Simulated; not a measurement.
## Ionisation potential and electron affinity of ZrSeS (1T monolayer (Janus))

How far do hybrids and GW move each band edge of ZrSeS (1T monolayer (Janus)) on an absolute scale?

Main program and level: unnamed code; density functionals and G0W0, plane waves, PAW, Coulomb interaction cut off across the vacuum.

Report form: the programs' logs are mostly left out.

### 1. Starting point

The cell holds 3 atoms: 1 Zr, 1 S and 1 Se. Cell: a = 3.748 Å, b = 3.748 Å, c = 29.200 Å, α = 90.0°, β = 90.0°, γ = 120.0°. Vacuum lies along c.

The structure was relaxed with PBE. The runs that relaxed it are not among those shown. The Coulomb interaction is cut off across the vacuum.

### 2. PBE, 6×6×1 mesh

The cheap functional maps the bands first; the places of the edges decide which points the dearer methods must see.

This step: DFT, PBE, plane waves, PAW; PAW set soft_1.

input.yaml

```yaml
crystal:
  lattice:
    - [3.7477856942, 0.0, 0.0]
    - [-1.8738928471, 3.2456776191, 0.0]
    - [0.0, 0.0, 29.2]
  atoms:
    - { symbol: Zr, position: [0.0, 0.0, 0.504270718] }
    - { symbol: S, position: [0.3333333333, 0.6666666667, 0.551681759] }
    - { symbol: Se, position: [0.6666666667, 0.3333333333, 0.448318241] }
  periodic: [true, true, false]
kpoints:
  mp_grid: { grid: [6, 6, 1] }
  band_path:
    path:
      - [0, 0, 0]
      - [0.5, 0, 0]
      - [0.3333333333333, 0.3333333333333, 0]
      - [0, 0, 0]
    npoints: 10
hamiltonian:
  xc: pbe
  pseudopotentials: { kind: paw, paw: { folder: soft_1 } }
scf:
  occupations: { method: fermi_dirac, width: 0.02 }
  n_extra_bands: 5
output:
  eigenvalues: true
  write_density: true
  write_potential: true
  elf: true
  volumetric_format: npy
```

Launch:

```sh
$ dft run input.yaml --threads 4 --pin off --max-ram 17510MiB --backend cpu --events-out ev --progress --plain --runs-dir out
```

It took 5.2 s on 4 threads of Arm Neoverse V1, shared host; peak memory 0.58 GiB; 19 s of CPU time.

Numbers from this step:

- filled bands: 17
- gap: 0.7507 eV
- valence top at: Γ
- conduction bottom at: M
- least direct gap: 1.256 eV
- cell height: 29.20 Å
- thickness between outer atoms: 3.018 Å
- ionisation potential (top face): 5.852 eV
- electron affinity (top face): 5.101 eV

The gap is indirect, with the least direct gap 0.51 eV higher.

Planar mean of the electrostatic potential energy against height above the sheet's middle:

```tsv
height above the sheet's middle (Å)	planar mean of the electrostatic potential energy (eV)
-8.0	0.0267
-7.5	0.0267
-7.0	0.0267
-6.5	0.0267
-6.0	0.0266
-5.5	0.0264
-5.0	0.0255
-4.5	0.0214
-4.0	0.00333
-3.5	-0.0762
-3.0	-0.455
-2.5	-2.19
-2.0	-6.19
-1.5	-6.83
-1.0	-9.26
-0.5	-12.6
0.0	-17.7
0.5	-16.1
1.0	-12.7
1.5	-11.4
2.0	-7.34
2.5	-1.73
3.0	-0.381
3.5	-0.0979
4.0	-0.0418
4.5	-0.0298
5.0	-0.0274
5.5	-0.0268
6.0	-0.0267
6.5	-0.0267
7.0	-0.0267
7.5	-0.0267
8.0	-0.0267
```

### 3. r2SCAN, 9×9×1 mesh

r2SCAN sits between gradient functionals and hybrids in what it does to gaps, at little more than semilocal cost.

This step: DFT, r2SCAN, plane waves, PAW; PAW set soft_1.

input.yaml, the sections that differ from step 2:

```yaml
kpoints:
  mp_grid: { grid: [9, 9, 1] }
  band_path:
    path: [[0.0, 0.0, 0.0], [0.5, 0.0, 0.0], [0.3333333333, 0.3333333333, 0.0]]
    npoints: 1
hamiltonian:
  xc: r2scan
  pseudopotentials: { kind: paw, paw: { folder: soft_1 } }
scf:
  occupations: { method: fixed }
  n_extra_bands: 5
# crystal, output: as in step 2
```

The job ended after 11 s (4 threads; peak memory 1.2 GiB; 42 s of CPU time).

Numbers from this step:

```yaml
gap: 1.070 eV
valence_top_at: Γ
conduction_bottom_at: M
least_direct_gap: 1.574 eV
cell_height: 29.2 Å
thickness_between_outer_atoms: 3.018 Å
ionisation_potential_top_face: 6.153 eV
electron_affinity_top_face: 5.083 eV
```

The gap stands +0.32 eV against PBE.

### 4. HSE06, 6×6×1 mesh

The screened hybrid is the usual rung above semilocal functionals: a quarter of exact exchange, cut off beyond a few ångström.

This step: DFT, HSE06, plane waves, PAW; PAW set soft_1.

Changes to input.yaml since step 3:

```diff
@@ -11,3 +11,3 @@
 kpoints:
-  mp_grid: { grid: [9, 9, 1] }
+  mp_grid: { grid: [6, 6, 1] }
   band_path:
@@ -16,3 +16,3 @@
 hamiltonian:
-  xc: r2scan
+  xc: hse06
   pseudopotentials: { kind: paw, paw: { folder: soft_1 } }
@@ -21,2 +21,3 @@
   n_extra_bands: 5
+  convergence: { dr2_threshold: 1.0e-10 }
 output:
```

Run time: 87 s. Hardware: 4 threads; peak memory 5 GiB.

This step gave:

* gap: 1.468 eV
* valence top at: Γ
* conduction bottom at: M
* least direct gap: 2.062 eV
* ionisation potential (top face): 6.392 eV
* electron affinity (top face): 4.924 eV

The gap stands +0.72 eV against PBE.

### 5. PBE0, 6×6×1 mesh

PBE0 differs from HSE06 by long-range exchange, so the pair shows what that tail is worth.

This step: DFT, PBE0, plane waves, PAW; PAW set soft_1.

Changes to input.yaml since step 4:

```diff
@@ -16,3 +16,3 @@
 hamiltonian:
-  xc: hse06
+  xc: pbe0
   pseudopotentials: { kind: paw, paw: { folder: soft_1 } }
@@ -21,8 +21,3 @@
   n_extra_bands: 5
-  convergence: { dr2_threshold: 1.0e-10 }
 output:
   eigenvalues: true
-  write_density: true
-  write_potential: true
-  elf: true
-  volumetric_format: npy
```

Run time: 87 s. Hardware: 4 threads; peak memory 5.1 GiB; 5.3 min of CPU time.

This step gave:

| Property | Result |
| --- | --- |
| gap | 2.130 eV |
| valence top at | Γ |
| conduction bottom at | M |
| least direct gap | 2.720 eV |
| ionisation potential (top face) | 6.718 eV |
| electron affinity (top face) | 4.588 eV |

The gap stands +1.38 eV against PBE.

### 6. G0W0@PBE, 130 bands, 6×6×1 mesh

G0W0 replaces the xc potential by the self-energy, built once from these orbitals. Only a window of levels is corrected, while the sums run over the empty bands that the input names. This step takes PAW set soft_1 files.

This step: G0W0 on PBE, plane waves, PAW; PAW set soft_1.

Changes to input.yaml since step 5:

```diff
@@ -12,7 +12,4 @@
   mp_grid: { grid: [6, 6, 1] }
-  band_path:
-    path: [[0.0, 0.0, 0.0], [0.5, 0.0, 0.0], [0.3333333333, 0.3333333333, 0.0]]
-    npoints: 1
 hamiltonian:
-  xc: pbe0
+  xc: pbe
   pseudopotentials: { kind: paw, paw: { folder: soft_1 } }
@@ -20,4 +17,7 @@
   occupations: { method: fixed }
-  n_extra_bands: 5
-output:
-  eigenvalues: true
+gw:
+  n_empty_bands: 113
+  ecut_chi: 27.0
+  qp_bands: [v2, c2]
+  qp_kpoints: band_edges
+  screening: { model: contour_deformation }
```

It took 30 s on 4 threads; peak memory 1.2 GiB; 1.8 min of CPU time.

Numbers from this step:

| Property | Result |
| --- | --- |
| bands summed | 130 |
| plane waves in the screening matrix | 127 |
| G0W0 gap on the mesh | 1.614 eV |
| k of the valence top | 0, 0, 0 |
| k of the conduction bottom | 0, -0.5, 0 |
| starting gap on the mesh | 0.7507 eV |
| least direct G0W0 gap on the computed points | 2.260 eV |

The gap on the mesh goes from 0.75 eV to 1.61 eV, a correction of +0.86 eV. Between the two edge states, bare exchange in place of the xc potential would open the gap by 6.51 eV, and correlation takes back 5.65 eV.

### 7. G0W0@PBE, 337 bands, 6×6×1 mesh

Another rung: the empty bands reach about as high as the screening cutoff, so the two stay in balance.

Changes to input.yaml since step 6:

```diff
@@ -18,4 +18,4 @@
 gw:
-  n_empty_bands: 113
-  ecut_chi: 27.0
+  n_empty_bands: 320
+  ecut_chi: 54.0
   qp_bands: [v2, c2]
```

Elapsed: 2.3 min, on 4 threads; peak memory 3.1 GiB; 8.5 min of CPU time.

This step gave:

```
bands summed                                 : 337
plane waves in the screening matrix          : 311
G0W0 gap on the mesh                         : 1.630 eV
k of the valence top                         : 0, 0, 0
k of the conduction bottom                   : 0, -0.5, 0
starting gap on the mesh                     : 0.7507 eV
least direct G0W0 gap on the computed points : 2.255 eV
```

Against the run with 6×6×1 mesh, 113 empty bands, screening to 27 eV, PAW set soft_1 files, the gap moves by +0.016 eV.

### 8. G0W0@PBE, 705 bands, 6×6×1 mesh

Changes to input.yaml since step 7:

```diff
@@ -17,5 +17,6 @@
   occupations: { method: fixed }
+  convergence: { dr2_threshold: 1.0e-10 }
 gw:
-  n_empty_bands: 320
-  ecut_chi: 54.0
+  n_empty_bands: 688
+  ecut_chi: 90.0
   qp_bands: [v2, c2]
```

It took 11 min on 4 threads; peak memory 8.4 GiB.

Numbers from this step:

```yaml
bands_summed: 705
plane_waves_in_the_screening_matrix: 651
g0w0_gap_on_the_mesh: 1.723 eV
k_of_the_valence_top: 0, 0, 0
k_of_the_conduction_bottom: 0, -0.5, 0
starting_gap_on_the_mesh: 0.7507 eV
least_direct_g0w0_gap_on_the_computed_points: 2.337 eV
```

Against the run with 6×6×1 mesh, 320 empty bands, screening to 54 eV, PAW set soft_1 files, the gap moves by +0.09 eV.

### 9. Edges on one scale

Energies in eV below the vacuum level of the top face. Times are wall times on 4 threads of Arm Neoverse V1, shared host, good to a factor of about two.

```tsv
level	mesh	ionisation potential	electron affinity	difference	time
PBE	6×6×1	5.85	5.10	0.75	5.2 s
r2SCAN	9×9×1	6.15	5.08	1.07	11 s
HSE06	6×6×1	6.39	4.92	1.47	87 s
PBE0	6×6×1	6.72	4.59	2.13	87 s
G0W0@PBE, 130 bands	6×6×1	5.77	4.16	1.61	30 s
G0W0@PBE, 337 bands	6×6×1	6.08	4.45	1.63	2.3 min
G0W0@PBE, 705 bands	6×6×1	6.32	4.60	1.72	11 min
```

### 10. What came out

| Quantity | Value |
| --- | --- |
| PBE | IP 5.85 eV, EA 5.10 eV |
| r2SCAN | IP 6.15 eV, EA 5.08 eV |
| HSE06 | IP 6.39 eV, EA 4.92 eV |
| PBE0 | IP 6.72 eV, EA 4.59 eV |
| G0W0@PBE, 705 bands (short of the band limit) | IP 6.32 eV, EA 4.60 eV |
| estimated G0W0 limit | IP 6.54 eV, EA 4.73 eV |
| known limits | not at the basis limit; coarse mesh for a sheet; no spin-orbit coupling |

In words: From 130 to 705 bands the ionisation potential grows by +0.54 eV while the gap changes by +0.11 eV. A line in one over the bands estimates limits of 6.54 eV and 4.73 eV; the pair below gives 6.27 eV for the first, so the estimate is still climbing and is likely low. Against PBE, G0W0 at that limit moves the valence edge by −0.69 eV and the conduction edge by +0.37 eV. The sheet has a dipole: the vacuum levels of its two faces differ (by 0.05 eV in one of the runs), so the bottom face's values shift. Absolute G0W0 levels, the valence edge above all, usually converge more slowly with bands than the gap, and all values hold for this one mesh. The mesh in the plane is coarse for a sheet; gap and any exciton binding can still move on denser ones. The many-body steps are scalar-relativistic: spin-orbit coupling is not in them.

[Paths, hosts, dates, memory and timing lines, banners, echoed tables and standing remarks are left out of the program output.]

[Logs are printed without paths, hosts, clocks, repeated set-up lines and the standing remarks that a program may print on its own settings, such as how far it seeks lower states.]

[Runs of the session that timed out or met a known fault of the program may be left out.]

[Cells called generated may have been cut or substituted from an entry of the Crystallography Open Database or the Materials Project.]

[Hosts, paths, dates, database ids (printed as entryN), source tags and the programs' standing remarks are cut or masked in the printed files.]
